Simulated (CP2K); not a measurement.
# NEXAFS of acetyl fluoride from linear-response TDDFT

Aim: the absorption lines of gas-phase acetyl fluoride (F K and C K edges), atom by atom, and how they depend on functional, basis and the core-level correction.

Calculated with CP2K 2026.2; linear-response TDDFT with core-valence separation, all-electron GAPW.

## (1) Starting point

Bond lengths: C1–C2 1.493 Å, C2–F3 1.340 Å, C2–O4 1.222 Å, C1–H5 1.092 Å, C1–H6 1.093 Å, C1–H7 1.092 Å. Angles: C1–C2–F3 117.7°, C1–C2–O4 125.0°, F3–C2–O4 117.3°, C2–C1–H5 109.4°, C2–C1–H6 109.2°, C2–C1–H7 109.6°, H5–C1–H6 109.5°, H5–C1–H7 110.3°, H6–C1–H7 108.8°.

## (2) Relaxing the start structure

The start structure is a rough guess, built from the bonding pattern.

Contents of run.inp:

```
&GLOBAL
  PROJECT mol
  RUN_TYPE GEO_OPT
  PRINT_LEVEL LOW
  PREFERRED_DIAG_LIBRARY SCALAPACK
&END GLOBAL
&MOTION
  &GEO_OPT
    OPTIMIZER BFGS
    MAX_ITER 60
    MAX_FORCE 6.0E-4
    MAX_DR 6.0E-3
    RMS_DR 3.0E-3
  &END GEO_OPT
&END MOTION
&FORCE_EVAL
  &DFT
    BASIS_SET_FILE_NAME BASIS_MOLOPT_UZH
    POTENTIAL_FILE_NAME POTENTIAL_UZH
    CHARGE 0
    &MGRID
      CUTOFF 320
      REL_CUTOFF 40
    &END MGRID
    &SCF
      EPS_SCF 1.0E-6
      MAX_SCF 60
    &END SCF
    &XC
      &XC_FUNCTIONAL PBE
      &END XC_FUNCTIONAL
    &END XC
  &END DFT
  &SUBSYS
    &CELL
      ABC 10 10 10
      PERIODIC XYZ
    &END CELL
    &TOPOLOGY
      &CENTER_COORDINATES
      &END CENTER_COORDINATES
    &END TOPOLOGY
    &COORD
      C    -0.663600   -0.117500   -0.007800
      C     0.794100    0.205000   -0.004600
      F     1.656100   -0.813100    0.124100
      O     1.263200    1.331000   -0.076300
      H    -1.075000    0.052700    0.989400
      H    -0.798100   -1.166400   -0.283200
      H    -1.176700    0.508400   -0.741600
    &END COORD
    &KIND C
      BASIS_SET TZV2P-MOLOPT-PBE-GTH-q4
      POTENTIAL GTH-PBE-q4
    &END KIND
    &KIND F
      BASIS_SET TZV2P-MOLOPT-PBE-GTH-q7
      POTENTIAL GTH-PBE-q7
    &END KIND
    &KIND O
      BASIS_SET TZV2P-MOLOPT-PBE-GTH-q6
      POTENTIAL GTH-PBE-q6
    &END KIND
    &KIND H
      BASIS_SET TZV2P-MOLOPT-PBE-GTH-q1
      POTENTIAL GTH-PBE-q1
    &END KIND
  &END SUBSYS
&END FORCE_EVAL
```

The run is started by

```sh
$ OMP_NUM_THREADS=2 cp2k.psmp -i run.inp -o run.out
```

Numbers of over 12 decimals in the logs are rounded to 6 here.

What it wrote:

```text
 [... set-up and first SCF ...]
    15 DIIS/Diag.  0.26E-06    0.4     0.00000031       -53.4378650906 -3.34E-12
  *** SCF run converged in    15 steps ***
  Electronic density on regular grids:        -23.9999995657        0.0000004343
  Core density on regular grids:               23.9999999989       -0.0000000011
  Total charge density on r-space grids:        0.0000004331
  Total charge density g-space grids:           0.0000004331
  Overlap energy of the core charge distribution:               1.26177e-06
[...]
Total charge density on r-space grids:        0.0000040240
  Total charge density g-space grids:           0.0000040240
  Overlap energy of the core charge distribution:               1.47716e-06
  Self energy of the core charge distribution:               -136.777290
  Core Hamiltonian energy:                                     39.688798
  Hartree energy:                                              56.315559
  Exchange-correlation energy:                                -12.669464
  Total energy:                                               -53.442395
 ENERGY| Total FORCE_EVAL ( QS ) energy [hartree]            -53.442395
```

The job ended after 72 s (2 threads of Arm Neoverse V1, shared host; peak memory 0.6 GiB).

The optimisation converged. Bond lengths (Å): C1–C2 1.497, C2–F3 1.399, C2–O4 1.197, C–H 1.094 to 1.100.

## (3) F K edge, PBEh(45%), aug-cc-pVDZ

One atom of each bonding pattern is excited: F3 (bonded to C).

Contents of run.inp:

```
&GLOBAL
  PROJECT mol
  RUN_TYPE ENERGY
  PRINT_LEVEL LOW
  PREFERRED_DIAG_LIBRARY SCALAPACK
&END GLOBAL
&FORCE_EVAL
  &DFT
    BASIS_SET_FILE_NAME EMSL_BASIS_SETS
    POTENTIAL_FILE_NAME POTENTIAL
    AUTO_BASIS RI_XAS MEDIUM
    CHARGE 0
    &MGRID
      CUTOFF 300
      REL_CUTOFF 50
      NGRIDS 5
    &END MGRID
    &QS
      METHOD GAPW
    &END QS
    &POISSON
      PERIODIC NONE
      PSOLVER WAVELET
    &END POISSON
    &SCF
      SCF_GUESS ATOMIC
      EPS_SCF 1.0E-07
      MAX_SCF 60
    &END SCF
    &XC
      &XC_FUNCTIONAL
        &HYB_GGA_XC_PBEH
          _BETA 0.45
        &END HYB_GGA_XC_PBEH
      &END XC_FUNCTIONAL
      &HF
        FRACTION 0.45
        &MEMORY
          MAX_MEMORY 3600
        &END MEMORY
      &END HF
    &END XC
    &XAS_TDP
      &DONOR_STATES
        DEFINE_EXCITED BY_INDEX
        ATOM_LIST 3
        STATE_TYPES 1s
        N_SEARCH 4
        LOCALIZE
      &END DONOR_STATES
      TAMM_DANCOFF T
      N_EXCITED 30
      GRID F 150 200
      &KERNEL
        RI_REGION 3
        &XC_FUNCTIONAL
          &HYB_GGA_XC_PBEH
            _BETA 0.45
          &END HYB_GGA_XC_PBEH
        &END XC_FUNCTIONAL
        &EXACT_EXCHANGE
          FRACTION 0.45
        &END EXACT_EXCHANGE
      &END KERNEL
    &END XAS_TDP
    &LOCALIZE
    &END LOCALIZE
  &END DFT
  &SUBSYS
    &CELL
      ABC 11 11 11
      PERIODIC NONE
    &END CELL
    &TOPOLOGY
      &CENTER_COORDINATES
      &END CENTER_COORDINATES
    &END TOPOLOGY
    &COORD
      C    -0.649152   -0.136578   -0.025647
      C     0.792399    0.267578   -0.004124
      F     1.629751   -0.845507    0.123748
      O     1.262660    1.366942   -0.062440
      H    -1.065729    0.025970    0.979118
      H    -0.774966   -1.190040   -0.290581
      H    -1.194962    0.511635   -0.720073
    &END COORD
    &KIND C
      BASIS_SET aug-cc-pVDZ
      POTENTIAL ALL
    &END KIND
    &KIND F
      BASIS_SET aug-cc-pVDZ
      POTENTIAL ALL
    &END KIND
    &KIND O
      BASIS_SET aug-cc-pVDZ
      POTENTIAL ALL
    &END KIND
    &KIND H
      BASIS_SET aug-cc-pVDZ
      POTENTIAL ALL
    &END KIND
  &END SUBSYS
&END FORCE_EVAL
```

What it wrote:

```text
[banner, memory and clock lines left out]
 [... set-up lines ...]
 [... banner ...]
 TOTAL NUMBERS AND MAXIMUM NUMBERS
  Total number of            - Atomic kinds:                                   4
                             - Atoms:                                          7
                             - Shell sets:                                    47
                             - Shells:                                        51
                             - Primitive Cartesian functions:                 89
                             - Cartesian basis functions:                    127
                             - Spherical basis functions:                    119
  Maximum angular momentum of the orbital basis functions:                     2
 SCF PARAMETERS         Density guess:                                    ATOMIC
                        max_scf:                                              60
                        max_scf_history:                                       0
                        max_diis:                                              4
                        eps_scf:                                        1.00E-07
                        eps_scf_history:                                0.00E+00
                        eps_diis:                                       1.00E-01
                        eps_eigval:                                     1.00E-05
                        level_shift [a.u.]:                             0.000000
                        Mixing method:                           DIRECT_P_MIXING
                        No outer SCF
 Extrapolation method: initial_guess
 Number of electrons:                                                         32
 Number of occupied orbitals:                                                 16
 Number of molecular orbitals:                                                16
 Number of orbital functions:                                                119
 Number of independent orbital functions:                                    119
 SCF WAVEFUNCTION OPTIMIZATION
  Step     Update method      Time    Convergence         Total energy    Change
     1 P_Mix/Diag. 0.40E+00    6.1     0.43822451      -253.5380627223 -2.54E+02
     2 P_Mix/Diag. 0.40E+00    1.2     0.28500726      -253.1575205553  3.81E-01
     3 P_Mix/Diag. 0.40E+00    1.2     0.16711330      -252.9990273521  1.58E-01
     4 P_Mix/Diag. 0.40E+00    1.2     0.10467079      -252.9308614411  6.82E-02
     5 P_Mix/Diag. 0.40E+00    1.2     0.06544306      -252.8999846710  3.09E-02
     6 DIIS/Diag.  0.52E-02    1.2     0.04407729      -252.8851823262  1.48E-02
     7 DIIS/Diag.  0.19E-02    1.2     0.00051158      -252.8685637375  1.66E-02
     8 DIIS/Diag.  0.12E-02    1.2     0.00248166      -252.8685660012 -2.26E-06
     9 DIIS/Diag.  0.12E-02    1.2     0.00087641      -252.8685685030 -2.50E-06
    10 DIIS/Diag.  0.31E-03    1.2     0.00025176      -252.8685690523 -5.49E-07
    11 DIIS/Diag.  0.86E-04    1.2     0.00003086      -252.8685691165 -6.42E-08
    12 DIIS/Diag.  0.28E-04    1.2     0.00001021      -252.8685691194 -2.90E-09
    13 DIIS/Diag.  0.14E-04    1.2     0.00000380      -252.8685691196 -2.06E-10
    14 DIIS/Diag.  0.12E-05    1.2     0.00000110      -252.8685691197 -7.83E-11
    15 DIIS/Diag.  0.55E-06    1.2     0.00000042      -252.8685691197 -2.76E-12
    16 DIIS/Diag.  0.81E-06    1.2     0.00000020      -252.8685691197 -4.55E-13
    17 DIIS/Diag.  0.18E-06    1.2     0.00000005      -252.8685691197  2.84E-13
  *** SCF run converged in    17 steps ***
  Electronic density on regular grids:        -23.3532946618        8.6467053382
  Core density on regular grids:               32.0000000000        0.0000000000
  Hard and soft densities (Lebedev):         -131.5888593991     -122.9421548068
  Total Rho_soft + Rho1_hard - Rho1_soft      -31.9999992541
  Total charge density (r-space):               0.0000007459
  Total Rho_soft + Rho0_soft (g-space):         0.0000006080
  Overlap energy of the core charge distribution:               4.98652e-06
  Self energy of the core charge distribution:               -239.930425
  Core Hamiltonian energy:                                    -24.598381
  Hartree energy:                                              66.470201
  Exchange-correlation energy:                                 -6.912080
  Hartree-Fock Exchange energy:                               -13.341896
  GAPW| Exc from hard and soft atomic rho1:                   -10.447679
  GAPW| local Eh = 1 center integrals:                        -24.108314
  Total energy:                                              -252.868569
  !===========================================================================!
  !                              XAS TDP                                      !
  !    Starting TDDFPT driven X-rays absorption spectroscopy calculations     !
  !===========================================================================!
  # Create and initialize the XAS_TDP environment
 LOCALIZE| The spread relative to a set of orbitals is computed
 LOCALIZE| Orbitals to be localized: Those with index between          1 and        4
 LOCALIZE| Spread defined by the Berry phase operator
 LOCALIZE| Optimal unitary transformation generated by Jacobi algorithm
  XAS_TDP| Reference calculation: Restricted Closed-Shell Kohn-Sham
  XAS_TDP| Tamm-Dancoff Approximation (TDA): On
  XAS_TDP| Transition Dipole Representation: VELOCITY
  XAS_TDP| EPS_PGF_XAS: 1.0E-05 (= EPS_PGF_ORB)
  XAS_TDP| EPS_FILTER: 1.0E-10
  XAS_TDP| Radial Grid(s) Info: Kind,  na,  nr
                                   F, 150, 200
  XAS_TDP| RI Region's Radius:  3.00 Ang
  XAS_TDP| XC Kernel Functional(s) used for the kernel:
 [... set-up lines ...]
  XAS_TDP| Exact Exchange Kernel: Yes
  EXACT_EXCHANGE| Scale: 0.450
  EXACT_EXCHANGE| Potential : Coulomb
  EXACT_EXCHANGE| EPS_SCREENING: 1.0E-08
  XAS_TDP| Overlap matrix occupation:  1.00
  # Localizing core orbitals for better identification
    Spread Functional     sum_in -w_i ln(|z_in|^2)    sum_in w_i(1-|z_in|^2)
                          sum_in w_i(1-|z_in|^2)/n
    Initial Spread (Berry) :                 0.2920510263        0.2916863974
                                             0.0729215994
    Localization by iterative Jacobi rotation
    Localization  for spin   1 converged in      1 iterations
    Spread Functional     sum_in -w_i ln(|z_in|^2)    sum_in w_i(1-|z_in|^2)
                          sum_in w_i(1-|z_in|^2)/n
    Total Spread (Berry) :                   0.2920273357        0.2916627777
                                             0.0729156944
  # Diagonalize localized MOs wrt the KS matrix in the subspace of each excited
    atom for better donor state identification.
  # Assign the relevant subset of the    4  lowest energy MOs to excited atoms
                    Associated    Associated        Distance to   MO spread (Ang^2)
  Spin  MO index    atom index     atom kind    MO center (Ang)   -w_i ln(|z_ij|^2)
     1         1             3             F          6.900E-05           1.170E-02
  # Integrating the xc kernel on the atomic grids ...
      Excited atom, natoms in RI_REGION:
                 3                    6
  # Computing the RI 3-center Coulomb integrals ...
  # Computing the RI 3-center Exchange integrals for batch    1(/   1) of 1 atoms of kind: F
  # Start of calculations for donor state of type 1s for atom   3 of kind F
    The following localized MO(s) have been associated with the donor state(s)
    based on the overlap with the components of a minimal STO basis:
                                             Spin   MO index     overlap(sum)
                                                1          1          0.99816
    The next best overlap for spin 1 is 0.00000 for MO with index    1
    Mulliken population analysis retricted to the associated MO(s) yields:
                                                  Spin  MO index     charge
                                                     1         1      0.998
    Calculations done:
    First singlet XAS excitation energy (eV):                682.214803
  !===========================================================================!
  !     End of TDDFPT driven X-rays absorption spectroscopy calculations      !
  !===========================================================================!
 ENERGY| Total FORCE_EVAL ( QS ) energy [hartree]           -252.868569
```

Wall time 30 s (2 threads); peak memory 1.2 GiB; 52 s of CPU time.

119 basis functions. The leading line of an atom is its first one with 35 % of the strongest within 2.5 eV of its lowest line over the strength cut. The first lines with a strength over 0.0015, states within 0.01 eV together:

| atom | energy (eV) | states | strength, one atom |
| --- | --- | --- | --- |
| F3 (bonded to C) | 682.22 | 1 | 0.0116 |
|  | 683.67 | 1 | 0.0252 |
|  | 684.89 | 1 | 0.0131 |
|  | 685.75 | 1 | 0.0018 |
|  | 686.04 | 1 | 0.0021 |
|  | 686.76 | 1 | 0.0019 |
|  | 686.91 | 1 | 0.0020 |

On this uncorrected scale the thresholds (GW2X ionisation energy less its shift, from the run below) lie at F3 686.4 eV; lines above them are discretised continuum.

Broadened with Gaussians of full width 0.5 eV, alike atoms added (oscillator strength per eV; rows of zeros left out):

| E (eV) | sum |
| --- | --- |
| 681.75 | 0.002 |
| 682.00 | 0.013 |
| 682.25 | 0.021 |
| 682.50 | 0.009 |
| 682.75 | 0.001 |
| 683.25 | 0.007 |
| 683.50 | 0.034 |
| 683.75 | 0.044 |
| 684.00 | 0.015 |
| 684.25 | 0.002 |
| 684.50 | 0.005 |
| 684.75 | 0.020 |
| 685.00 | 0.021 |
| 685.25 | 0.006 |
| 685.50 | 0.003 |
| 685.75 | 0.006 |
| 686.00 | 0.006 |
| 686.25 | 0.003 |
| 686.50 | 0.003 |
| 686.75 | 0.007 |
| 687.00 | 0.008 |
| 687.25 | 0.004 |
| 687.50 | 0.002 |
| 687.75 | 0.003 |
| 688.00 | 0.002 |
| 688.25 | 0.001 |
| 688.50 | 0.002 |
| 688.75 | 0.005 |
| 689.00 | 0.005 |
| 689.25 | 0.003 |
| 689.50 | 0.006 |
| 689.75 | 0.014 |
| 690.00 | 0.014 |
| 690.25 | 0.010 |
| 690.50 | 0.007 |
| 690.75 | 0.003 |
| 691.00 | 0.003 |
| 691.25 | 0.009 |
| 691.50 | 0.014 |
| 691.75 | 0.008 |
| 692.00 | 0.004 |
| 692.25 | 0.003 |
| 692.50 | 0.001 |
| 693.25 | 0.001 |
| 693.50 | 0.003 |
| 693.75 | 0.003 |
| 694.00 | 0.003 |
| 694.25 | 0.001 |
| 694.50 | 0.001 |
| 694.75 | 0.001 |
| 695.25 | 0.002 |
| 695.50 | 0.005 |

## (4) GW2X correction, F K edge

Changed: GW2X switched on. The orbitals of the earlier run with this functional and basis are copied in, so most of the SCF is skipped.

Changes to run.inp since step 3:

```diff
@@ -25,3 +25,3 @@
     &SCF
-      SCF_GUESS ATOMIC
+      SCF_GUESS RESTART
       EPS_SCF 1.0E-07
@@ -64,2 +64,4 @@
       &END KERNEL
+      &GW2X
+      &END GW2X
     &END XAS_TDP
```

What it wrote:

```text
 [... SCF ...]
 Total energy:                                              -252.868569
 [...]
  # Start of calculations for donor state of type 1s for atom   3 of kind F
    The following localized MO(s) have been associated with the donor state(s)
    based on the overlap with the components of a minimal STO basis:
                                             Spin   MO index     overlap(sum)
                                                1          1          0.99816
    The next best overlap for spin 1 is 0.00000 for MO with index    1
    Mulliken population analysis retricted to the associated MO(s) yields:
                                                  Spin  MO index     charge
                                                     1         1      0.998
    - GW2X correction for donor MO with spin  1 and MO index    1:
                             iteration                convergence (eV)
                                     1                       19.331143
                                     2                        4.862486
                                     3                        0.110463
                                     4                        0.000048
      Final GW2X shift for this donor MO (eV):   5.989650
    Calculations done:
    First singlet XAS excitation energy (eV):                688.204448
    Ionization potentials for XPS (GW2X):                    692.395743
  !===========================================================================!
  !     End of TDDFPT driven X-rays absorption spectroscopy calculations      !
  !===========================================================================!
 ENERGY| Total FORCE_EVAL ( QS ) energy [hartree]           -251.815571
```

Elapsed: 12 s, on 2 threads; peak memory 1.1 GiB.

The closing ENERGY line (-251.816 Ha) differs from the SCF total energy (-252.869 Ha); it is printed after the GW2X step and isn't used here.

Against PBEh(45%) in aug-cc-pVDZ, the leading line moves by +5.98 eV, to 688.20 eV.

| atom | GW2X shift (eV) | core ionisation energy (eV) | leading line (eV) | term value (eV) |
| --- | --- | --- | --- | --- |
| F3 | 5.99 | 692.40 | 688.20 | 4.20 |

(Part 1 of 2 ends here.)

[Banner, clock and machine lines of the logs are left out without a mark of their own.]

[Logs are printed without paths, hosts, clocks, repeated set-up lines and the standing remarks that a program may print on its own settings, such as how far it seeks lower states.]

[Hosts, paths, dates, database ids (printed as entryN), source tags and the programs' standing remarks are cut or masked in the printed files.]
